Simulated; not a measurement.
# The Bi2Te2Se quintuple layer monolayer between two gates

Aim: charge, voltage and capacitance of the Bi2Te2Se quintuple layer monolayer in a field-effect set-up.

Calculated with an electronic-structure code; plane-wave DFT, PBE-D3(BJ), built-in PAW.

## (1) The structure

The cell holds 5 atoms: 2 Te, 2 Bi and 1 Se. Its edges and angles: a = 4.350 Å, b = 4.350 Å, c = 45.400 Å, α = 90.0°, β = 90.0°, γ = 120.0°. Vacuum lies along c.

Structure file:

```cif
data_structure
_symmetry_space_group_name_H-M 'P 1'
_symmetry_Int_Tables_number 1
_cell_length_a 4.3500
_cell_length_b 4.3500
_cell_length_c 45.4000
_cell_angle_alpha 90.000
_cell_angle_beta 90.000
_cell_angle_gamma 120.000
_cell_volume 743.99
loop_
_atom_site_label
_atom_site_type_symbol
_atom_site_fract_x
_atom_site_fract_y
_atom_site_fract_z
_atom_site_occupancy
Te1 Te 0.33333 0.66667 0.42070 1
Bi2 Bi 0.66667 0.33333 0.45705 1
Se3 Se 0.00000 0.00000 0.50000 1
Bi4 Bi 0.33333 0.66667 0.54295 1
Te5 Te 0.66667 0.33333 0.57930 1
```

## (2) Relaxation

The starting cell is a guess, so the in-plane lattice and the atoms are relaxed first, with the slab cut off from its images along the normal.

input.yaml reads:

```yaml
crystal:
  lattice:
    - [4.35, 0.0, 0.0]
    - [-2.175, 3.7672105065, 0.0]
    - [0.0, 0.0, 45.4000000022]
  atoms:
    - { symbol: Te, position: [0.3333333333, 0.6666666667, 0.4207048458] }
    - { symbol: Bi, position: [0.6666666667, 0.3333333333, 0.4570484581] }
    - { symbol: Se, position: [0.0, 0.0, 0.5] }
    - { symbol: Bi, position: [0.3333333333, 0.6666666667, 0.5429515419] }
    - { symbol: Te, position: [0.6666666667, 0.3333333333, 0.5792951542] }
  periodic: [true, true, false]
kpoints:
  mp_grid: { grid: [12, 12, 1] }
hamiltonian:
  xc: pbe
  dispersion: d3bj
scf:
  occupations: { method: fermi_dirac, width: 0.05 }
  convergence: { dr2_threshold: 1.0e-09 }
relax:
  f_tol: 0.004
  max_steps: 90
  cell: {}
output:
  write_potential: true
  write_density: true
  volumetric_format: npy
```

On the command line:

```console
> dft run input.yaml --threads 4 --pin off --max-ram 16384MiB --backend cpu --events-out ev --progress --plain --runs-dir out
```

Numbers of over 12 decimals in the logs are rounded to 6 here.

The program printed:

```text
Warning: relax.cell: scf.convergence.dr2_threshold = 1e-9 eV is looser than the 1.69010275792e-10 eV advised for a relaxation that steers and ends on the stress (1e-10 eV for each atom of the cell: 5, times the square of relax.cell.stress_2d_tol = 0.05 N/m over 17.2 Å (the atoms' height at the walk's start and 5 Å past either face), 2.907e-2 GPa, over a crystal's default 0.05). What an SCF threshold leaves in a stress goes as its square root, and in the free energy as the threshold itself, and one threshold admits the most on a small cell: [figures from the program's tests cut] Set scf.convergence.dr2_threshold to 1.69010275792e-10 eV or tighter. [rest of the remark cut]
Engine: dft, aarch64-unknown-linux-gnu
Pseudopotentials: kind: paw
Pseudopotential: Te, paw, valence charge 16, recommended cutoff 420 eV (normal), Te.paw
Pseudopotential: Bi, paw, valence charge 15, recommended cutoff 420 eV (normal), Bi.paw
Pseudopotential: Se, paw, valence charge 16, recommended cutoff 420 eV (normal), Se.paw
Functional definition: PBE
  parameter kappa = 0.804
  parameter beta = 0.066725
  exchange = pbe_x(kappa = kappa, mu = beta*pi^2/3)
  correlation = pbe_c(beta = beta)
Crystal: 5 atoms, lattice volume = 743.986 Å³
Basis set: ecut = 420 eV, 14629 PW (Γ), exchange–correlation on 60×60×640 points (8 copies of the dense FFT grid, shifted against one another)
Bands: 47, of which v1, the nominal top of the filled ones, is band 39 counted from 1 (38 counted from 0)
Symmetry: 12 space group operations
Space group: P-3m1 (ITA 164), of the structure as read, at distance tolerance 9.1e-5 Å
k-points: 19 of 144
Non-local potential: Te, projectors of the file, l = 0: 2, l = 1: 2, l = 2: 2, l = 3: 2
Non-local potential: Bi, projectors of the file, l = 0: 2, l = 1: 2, l = 2: 2, l = 3: 2
Non-local potential: Se, projectors of the file, l = 0: 2, l = 1: 2, l = 2: 3, l = 3: 1
PAW form: soft (Blöchl's): semilocal exchange-correlation on the pseudo side does not see the compensation charge
PAW one-centre angular grid: Te, 590 points (default); XC on 64 Gauss nodes
PAW one-centre angular grid: Bi, 590 points (default); XC on 64 Gauss nodes
PAW one-centre angular grid: Se, 590 points (default); XC on 64 Gauss nodes
Initial density: superposition of atomic densities (neutral atoms: chi_scale 0, normalization atom), corrected by the library's trained network
Initial wavefunctions: pseudopotential atomic-orbital guess
Functional: x = pbe(κ = 0.804, μ = 0.219515), c = pbe(β = 0.066725)
SCF iter   1: F=—  HF=-44225.164044 eV  |F-HF|=—  |Δ(HF+E_count)|=         —  Δρ=6.69e-4  dr2=2.87e-2  ethr=1.77e-3  ⟨swp⟩=20.5  Hψ=5885  notcnv=0
preconditioner: auto → Resta (q_TF=auto, 1.873 Å⁻¹)  ε∞=1.7  [insulator: Δε(μ)=0.729 eV  Ē_g=8.519 eV  σ=0.050 eV  W_gap=1.00  n_scr=104 (ndim 8)  ℏωp=7.2 eV  f_vac=0.755  D(μ)=0.00/eV (n_scr^D=0)  ε∞_Penn≈1.7  vacuum switching on, ρ_ref=5.3e-3 e/Å³]
SCF iter   2: F=—  HF=-44225.171572 eV  |F-HF|=—  |Δ(HF+E_count)|=   7.53e-3  Δρ=1.09e-3  dr2=8.78e-2  ethr=3.68e-5  ⟨swp⟩=4.2  Hψ=2230  notcnv=0  defer=29
SCF iter   3: F=—  HF=-44225.162594 eV  |F-HF|=—  |Δ(HF+E_count)|=   8.98e-3  Δρ=2.21e-4  dr2=9.39e-4  ethr=3.68e-5  ⟨swp⟩=2.7  Hψ=1191  notcnv=0  defer=29
SCF iter   4: F=—  HF=-44225.163371 eV  |F-HF|=—  |Δ(HF+E_count)|=   7.77e-4  Δρ=1.15e-4  dr2=1.22e-4  ethr=1.20e-6  ⟨swp⟩=3.0  Hψ=1631  notcnv=0  defer=29
SCF iter   5: F=—  HF=-44225.163520 eV  |F-HF|=—  |Δ(HF+E_count)|=   1.49e-4  Δρ=4.60e-5  dr2=1.35e-5  ethr=1.56e-7  ⟨swp⟩=3.9  Hψ=1782  notcnv=0  defer=29
SCF iter   6: F=—  HF=-44225.163566 eV  |F-HF|=—  |Δ(HF+E_count)|=   4.58e-5  Δρ=1.15e-5  dr2=2.40e-6  ethr=1.73e-8  ⟨swp⟩=3.4  Hψ=1825  notcnv=0  defer=29
SCF iter   7: F=—  HF=-44225.163723 eV  |F-HF|=—  |Δ(HF+E_count)|=   1.58e-4  Δρ=3.70e-6  dr2=1.07e-7  ethr=3.08e-9  ⟨swp⟩=3.2  Hψ=1823  notcnv=0  defer=29
SCF iter   8: F=—  HF=-44225.163724 eV  |F-HF|=—  |Δ(HF+E_count)|=   3.17e-7  Δρ=1.09e-6  dr2=7.46e-9  ethr=1.37e-10  ⟨swp⟩=2.9  Hψ=1543  notcnv=0  defer=29
SCF iter   9: F=-44225.163724 eV  HF=-44225.163724 eV  |F-HF|=3.26e-9  |Δ(HF+E_count)|=   3.98e-8  Δρ=2.21e-7  dr2=3.37e-10  ethr=1.28e-12  ⟨swp⟩=12.5  Hψ=6738  notcnv=0
SCF 1 converged in 9 iterations: F = -44225.163724 eV  dr2 = 3.37e-10
  greatest PAW one-centre occupation: 1.000 electrons in one spin orbital (limit 2), on the Se atom at site 2 (counted from 0), in its partial waves of l = 2
relax step   1: F+E_penalty+E_count = -44225.16372370 eV  Δ(F+E_penalty+E_count) = +0.000e0 eV  max|allowed force component| = 9.965e-1 eV/Å  Δτ_max = 0.0000 Å  P = -0.842 N/m  Ω = 743.986 Å³  fix = [c, alpha, beta]  reactions: c -0.000 N/m  (9 SCF iters, accepted)
Crystal: 5 atoms, lattice volume = 728.642 Å³
Basis set: ecut = 420 eV, 14185 PW (Γ), exchange–correlation on 60×60×640 points (8 copies of the dense FFT grid, shifted against one another)
Initial density: handed on by an earlier stage of this run
Initial wavefunctions: those handed on with the density
iter 1 solved again at ethr=1.01e-3 eV; its pass at ethr=3.10e-3 eV (dr2=7.88e-1 eV) is discarded
SCF iter   1: F=—  HF=-44225.294767 eV  |F-HF|=—  |Δ(HF+E_count)|=         —  Δρ=3.10e-3  dr2=7.83e-1  ethr=1.01e-3  ⟨swp⟩=2.4  Hψ=5150  notcnv=0
preconditioner: auto → Resta (q_TF=auto, 1.880 Å⁻¹)  ε∞=1.7  [insulator: Δε(μ)=0.969 eV  Ē_g=8.509 eV  σ=0.050 eV  W_gap=1.00  n_scr=104 (ndim 8)  ℏωp=7.3 eV  f_vac=0.754  D(μ)=0.00/eV (n_scr^D=0)  ε∞_Penn≈1.7  vacuum switching on, ρ_ref=5.3e-3 e/Å³]
SCF iter   2: F=—  HF=-44225.512070 eV  |F-HF|=—  |Δ(HF+E_count)|=   2.17e-1  Δρ=6.77e-3  dr2=3.49e0  ethr=1.00e-3  ⟨swp⟩=5.8  Hψ=2220  notcnv=0  defer=14  recentre
SCF iter   3: F=—  HF=-44225.215201 eV  |F-HF|=—  |Δ(HF+E_count)|=   2.97e-1  Δρ=1.60e-3  dr2=1.07e-1  ethr=1.00e-3  ⟨swp⟩=4.5  Hψ=1540  notcnv=0  defer=28
SCF iter   4: F=—  HF=-44225.199881 eV  |F-HF|=—  |Δ(HF+E_count)|=   1.53e-2  Δρ=5.98e-4  dr2=3.09e-3  ethr=1.37e-4  ⟨swp⟩=3.5  Hψ=1441  notcnv=0  defer=28
SCF iter   5: F=—  HF=-44225.199860 eV  |F-HF|=—  |Δ(HF+E_count)|=   2.10e-5  Δρ=1.53e-4  dr2=1.43e-4  ethr=3.96e-6  ⟨swp⟩=3.0  Hψ=1434  notcnv=0  defer=28
SCF iter   6: F=—  HF=-44225.199962 eV  |F-HF|=—  |Δ(HF+E_count)|=   1.02e-4  Δρ=4.96e-5  dr2=1.24e-5  ethr=1.84e-7  ⟨swp⟩=3.0  Hψ=1699  notcnv=0  defer=28
SCF iter   7: F=—  HF=-44225.199987 eV  |F-HF|=—  |Δ(HF+E_count)|=   2.53e-5  Δρ=1.56e-5  dr2=2.03e-6  ethr=1.60e-8  ⟨swp⟩=3.1  Hψ=1753  notcnv=0  defer=28
SCF iter   8: F=—  HF=-44225.200143 eV  |F-HF|=—  |Δ(HF+E_count)|=   1.55e-4  Δρ=3.15e-6  dr2=7.42e-8  ethr=2.60e-9  ⟨swp⟩=2.5  Hψ=1640  notcnv=0  defer=28
[...]
SCF iter   3: F=—  HF=-44225.298871 eV  |F-HF|=—  |Δ(HF+E_count)|=   5.12e-2  Δρ=7.18e-4  dr2=1.76e-2  ethr=1.99e-4  ⟨swp⟩=4.3  Hψ=1556  notcnv=0  defer=27
SCF iter   4: F=—  HF=-44225.295862 eV  |F-HF|=—  |Δ(HF+E_count)|=   3.01e-3  Δρ=2.34e-4  dr2=4.14e-4  ethr=2.25e-5  ⟨swp⟩=2.9  Hψ=1225  notcnv=0  defer=27
SCF iter   5: F=—  HF=-44225.295862 eV  |F-HF|=—  |Δ(HF+E_count)|=   5.06e-7  Δρ=5.09e-5  dr2=2.73e-5  ethr=5.30e-7  ⟨swp⟩=3.0  Hψ=1475  notcnv=0  defer=27
SCF iter   6: F=—  HF=-44225.295857 eV  |F-HF|=—  |Δ(HF+E_count)|=   4.63e-6  Δρ=2.08e-5  dr2=5.41e-6  ethr=3.50e-8  ⟨swp⟩=2.9  Hψ=1758  notcnv=0  defer=27
SCF iter   7: F=—  HF=-44225.296015 eV  |F-HF|=—  |Δ(HF+E_count)|=   1.58e-4  Δρ=6.09e-6  dr2=5.41e-7  ethr=6.94e-9  ⟨swp⟩=2.9  Hψ=1793  notcnv=0  defer=27
SCF iter   8: F=—  HF=-44225.296016 eV  |F-HF|=—  |Δ(HF+E_count)|=   1.32e-7  Δρ=1.25e-6  dr2=1.31e-8  ethr=6.93e-10  ⟨swp⟩=3.1  Hψ=1357  notcnv=0  defer=27
SCF iter   9: F=-44225.296016 eV  HF=-44225.296016 eV  |F-HF|=1.50e-9  |Δ(HF+E_count)|=   1.64e-8  Δρ=3.68e-7  dr2=6.16e-10  ethr=1.28e-12  ⟨swp⟩=10.3  Hψ=7572  notcnv=0
SCF 3 converged in 9 iterations: F = -44225.296016 eV  dr2 = 6.16e-10
relax step   3: F+E_penalty+E_count = -44225.29601563 eV  Δ(F+E_penalty+E_count) = -9.587e-2 eV  max|allowed force component| = 3.250e-2 eV/Å  Δτ_max = 0.0876 Å  P = -0.658 N/m  Ω = 728.264 Å³  energy of the carried Pulay correction = +5.639e-4 eV  fix = [c, alpha, beta]  reactions: c -0.000 N/m  (9 SCF iters, accepted)
[...]
relax step   4: F+E_penalty+E_count = -44225.29987015 eV  Δ(F+E_penalty+E_count) = -3.855e-3 eV  max|allowed force component| = 1.324e-2 eV/Å  Δτ_max = 0.0102 Å  P = -0.241 N/m  Ω = 721.776 Å³  energy of the carried Pulay correction = +8.001e-4 eV  fix = [c, alpha, beta]  reactions: c -0.000 N/m  (8 SCF iters, accepted)
[...]
relax step   5: F+E_penalty+E_count = -44225.30063987 eV  Δ(F+E_penalty+E_count) = -7.697e-4 eV  max|allowed force component| = 6.073e-4 eV/Å  Δτ_max = 0.0074 Å  P = +0.004 N/m  Ω = 717.728 Å³  energy of the carried Pulay correction = +9.486e-4 eV  fix = [c, alpha, beta]  reactions: c +0.000 N/m  (7 SCF iters, accepted)
Initial wavefunctions: pseudopotential atomic-orbital guess (no wavefunctions were taken with the density)
iter 1 solved again at ethr=2.06e-6 eV; its pass at ethr=3.10e-3 eV (dr2=1.60e-3 eV) is discarded
SCF iter   1: F=—  HF=-44225.299933 eV  |F-HF|=—  |Δ(HF+E_count)|=         —  Δρ=1.96e-5  dr2=5.09e-7  ethr=2.06e-6  ⟨swp⟩=5.1  Hψ=8658  notcnv=0
eigensolver tolerance schedule: the retry pair's looser diagonalisation over-reported the residual by 3152.20 of it (diagonalisation noise at an unbounded share of the residual, at the tolerance the schedule requests for it); recorded, not acted on — ethr = c·dr2/N_el stays at c = 1.0e-1
preconditioner: auto → Resta (q_TF=auto, 1.885 Å⁻¹)  ε∞=1.7  [insulator: Δε(μ)=0.926 eV  Ē_g=8.601 eV  σ=0.050 eV  W_gap=1.00  n_scr=92 (ndim 8)  ℏωp=7.3 eV  f_vac=0.754  D(μ)=0.00/eV (n_scr^D=0)  ε∞_Penn≈1.7  vacuum switching on, ρ_ref=5.4e-3 e/Å³]
SCF iter   2: F=—  HF=-44225.299688 eV  |F-HF|=—  |Δ(HF+E_count)|=   2.45e-4  Δρ=9.09e-6  dr2=1.08e-7  ethr=6.52e-10  ⟨swp⟩=5.5  Hψ=2989  notcnv=0
SCF iter   3: F=—  HF=-44225.299688 eV  |F-HF|=—  |Δ(HF+E_count)|=   1.69e-7  Δρ=2.26e-6  dr2=8.17e-8  ethr=1.39e-10  ⟨swp⟩=3.0  Hψ=1583  notcnv=0
SCF iter   4: F=—  HF=-44225.299688 eV  |F-HF|=—  |Δ(HF+E_count)|=   2.82e-9  Δρ=1.45e-6  dr2=8.93e-8  ethr=1.05e-10  ⟨swp⟩=2.7  Hψ=1177  notcnv=0
SCF iter   5: F=—  HF=-44225.299688 eV  |F-HF|=—  |Δ(HF+E_count)|=   6.43e-9  Δρ=6.27e-7  dr2=3.76e-9  ethr=1.05e-10  ⟨swp⟩=1.6  Hψ=995  notcnv=0
SCF iter   6: F=-44225.299688 eV  HF=-44225.299688 eV  |F-HF|=1.75e-10  |Δ(HF+E_count)|=  3.71e-10  Δρ=2.16e-7  dr2=2.63e-10  ethr=1.28e-12  ⟨swp⟩=14.1  Hψ=7520  notcnv=0
SCF 6 converged in 6 iterations: F = -44225.299688 eV  dr2 = 2.63e-10
relax step   6: F+E_penalty+E_count = -44225.29968840 eV  Δ(F+E_penalty+E_count) = +9.515e-4 eV  max|allowed force component| = 5.478e-4 eV/Å  Δτ_max = 0.0000 Å  P = +0.004 N/m  Ω = 717.728 Å³  fix = [c, alpha, beta]  reactions: c +0.000 N/m  stress off target by 4.22e-3 N/m on what of the cell is left free  SCF on the basis re-selected at this cell (its energy is not comparable with the rows above)  (6 SCF iters)
basis re-selected at this cell: Δ(F+E_penalty+E_count) = +9.515e-4 eV, ΔP = -0.000 N/m vs the last step (what re-selecting the basis moved, of the pressure what is left beyond the Pulay correction that the steps carried, after the strain that the cell walked since its last selection, with what the two solves' SCF thresholds leave and, on support functions, any second-order correction that the steps lacked; it is no m [...]
WARN: The output density's exchange-correlation potential varies sharply where the density is thin. Do not read a vacuum level from v_tot or v_xc, or from such a field of the output density. On a cell that repeats whose density bears no net charge and no dipole along the vacuum's axis use v_es (v_loc + v_h of the components); under efield.dipole_correction with no amplitude use v_es + v_field, which holds any externa [...]
SCF converged after 6 iterations
Free energy (F): -44225.299688 eV
Harris-Foulkes:  -44225.299688 eV  (|F-HF|=1.75e-10)
Internal energy: -44225.299683 eV  (E = F + TS)
E sigma→0 (E₀):  -44225.299686 eV
Entropy (-TS):   -0.000005 eV (-0.001 meV/atom)
Fermi energy:    -4.851670 eV
--- Per-component energies (eV) ---
  E_band       = -2199.632848
  E_kinetic    = 1081.604733
  E_local      = -297365.516438  (includes V_loc(G=0)·N_el)
  E_nonlocal   = -93.273416
  E_hartree    = 147942.803480
  E_xc         = -656.237834
  E_vxc        = -595.560648  (∫ρ·V_xc dr)
  E_paw        = -32561.330229  (= ΣΔE_a)
  E_vpaw       = -1112.488274  (= ΣTr[D̂ρ^β])
  E_aug_tail   = -0.001827  (compensation charges beyond the density's cutoff)
  E_ewald      = 137428.383111
  E_disp       = -1.731264  (pairwise vdW)
  E_smearing   = -0.000005  (= −TS)
  E_closure    = 0.000000  (closes the sum)
  Σ components = -44225.299688   (vs F -44225.299688, Δ=0.00e0)
--- Forces (eV/Å), atoms counted from 1 ---
  atom   1  Te     0.00000000    -0.00000000     0.00042142
  atom   2  Bi    -0.00000000    -0.00000000    -0.00054785
  atom   3  Se     0.00000000     0.00000000     0.00000000
  atom   4  Bi    -0.00000000     0.00000000     0.00054785
  atom   5  Te     0.00000000     0.00000000    -0.00042142
  max |Σ_I F_I| component: 6.36e-18 eV/Å
--- 2D stress c σ (N/m, compression-positive) ---
        0.004215      -0.000000      -0.000000
       -0.000000       0.004215      -0.000000
       -0.000000      -0.000000       0.000000
  P = ½ c Tr σ = 0.0042 N/m
--- Band table (eV; the first three rows and the last of 19) ---
  k-point 0: bands = [... 35 lower, -6.0157, -5.7797, -5.7203, -5.7203, -4.4549, -3.6032, -3.6032, -2.8801, ... 4 higher]
  k-point 1: bands = [... 35 lower, -6.1044, -5.9807, -5.7361, -5.3805, -4.0603, -3.6025, -3.4847, -2.7871, ... 4 higher]
  k-point 2: bands = [... 35 lower, -6.3615, -5.7938, -5.7780, -5.5566, -3.8628, -3.2258, -3.0855, -2.5446, ... 4 higher]
  k-point 18: bands = [... 35 lower, -7.6061, -6.6993, -5.8560, -5.8560, -3.5104, -2.4521, -2.4521, -1.6165, ... 4 higher]
  the weakly bound empty levels are not read free of the cell's end (no_gap_told)
--- Relaxed structure (5 steps of the walk, 5 accepted, 1 SCFs on fresh bases) ---
  F+E_penalty+E_count = -44225.29968840 eV   max|allowed force component| = 5.478e-4 eV/Å   (the final SCF, on the basis selected at the relaxed cell)
  cell:  # Å, volume = 717.7277 Å³
    - [4.272545, 0, 0]
    - [-2.136272, 3.700132, 0]
    - [0, 0, 45.4000000022]
  atoms:
    - { symbol: Te, position: [0.333333, 0.666667, 0.419990] }
    - { symbol: Bi, position: [0.666667, 0.333333, 0.459195] }
    - { symbol: Se, position: [0, 0, 0.5] }
    - { symbol: Bi, position: [0.333333, 0.666667, 0.540805] }
    - { symbol: Te, position: [0.666667, 0.333333, 0.580010] }
```

Elapsed: 70 s, on 4 threads of Arm Neoverse V1, shared host; peak memory 1.5 GiB.

The steps of the relaxation:

```csv
step,energy less that of the first step (eV),largest force component (eV/Å),volume (Å³)
1,0.0000,0.9965,743.99
2,-0.0364,0.9364,728.64
3,-0.1323,0.0325,728.26
4,-0.1361,0.0132,721.78
5,-0.1369,0.0006,717.73
6*,-0.1360,0.0005,717.73
```

Relaxation steps marked * repeat the geometry before them on a plane-wave basis chosen anew for their cell, so energy and pressure can jump there.

Forces are held to the 12 operations that the run works with; a distortion that breaks them can't arise in this run.

```csv
cell as run,before,after,change
a (Å),4.350,4.273,-1.8 %
b (Å),4.350,4.273,-1.8 %
```

The atoms that moved most (Å, along periodic axes as changes of fractional coordinates times the final cell, across vacuum about the mean position):

| atom | dx | dy | dz | length |
| --- | --- | --- | --- | --- |
| Bi4 | 0.000 | 0.000 | -0.097 | 0.097 |
| Bi2 | 0.000 | 0.000 | 0.097 | 0.097 |
| Te1 | 0.000 | 0.000 | -0.032 | 0.032 |
| Te5 | 0.000 | 0.000 | 0.032 | 0.032 |

The relaxed structure:

```xyz
5
Lattice="4.2725 0.0000 0.0000 -2.1363 3.7001 0.0000 0.0000 0.0000 45.4000" Properties=species:S:1:pos:R:3
Te    0.0000    2.4668   19.0675
Bi    2.1363    1.2334   20.8475
Se    0.0000    0.0000   22.7000
Bi    0.0000    2.4668   24.5525
Te    2.1363    1.2334   26.3325
```

The lattice constant a goes from 4.350 to 4.273 Å.

(Continued in part 2 of 4.)

[Logs are printed without paths, hosts, clocks, repeated set-up lines and the standing remarks that a program may print on its own settings, such as how far it seeks lower states.]

[Hosts, paths, dates, database ids (printed as entryN), source tags and the programs' standing remarks are cut or masked in the printed files.]

[Maps of the electrostatic potential energy from the program leave out the sawtooth potential of an applied field or a dipole correction, so their vacuum need not be flat; planar profiles and work functions include it.]
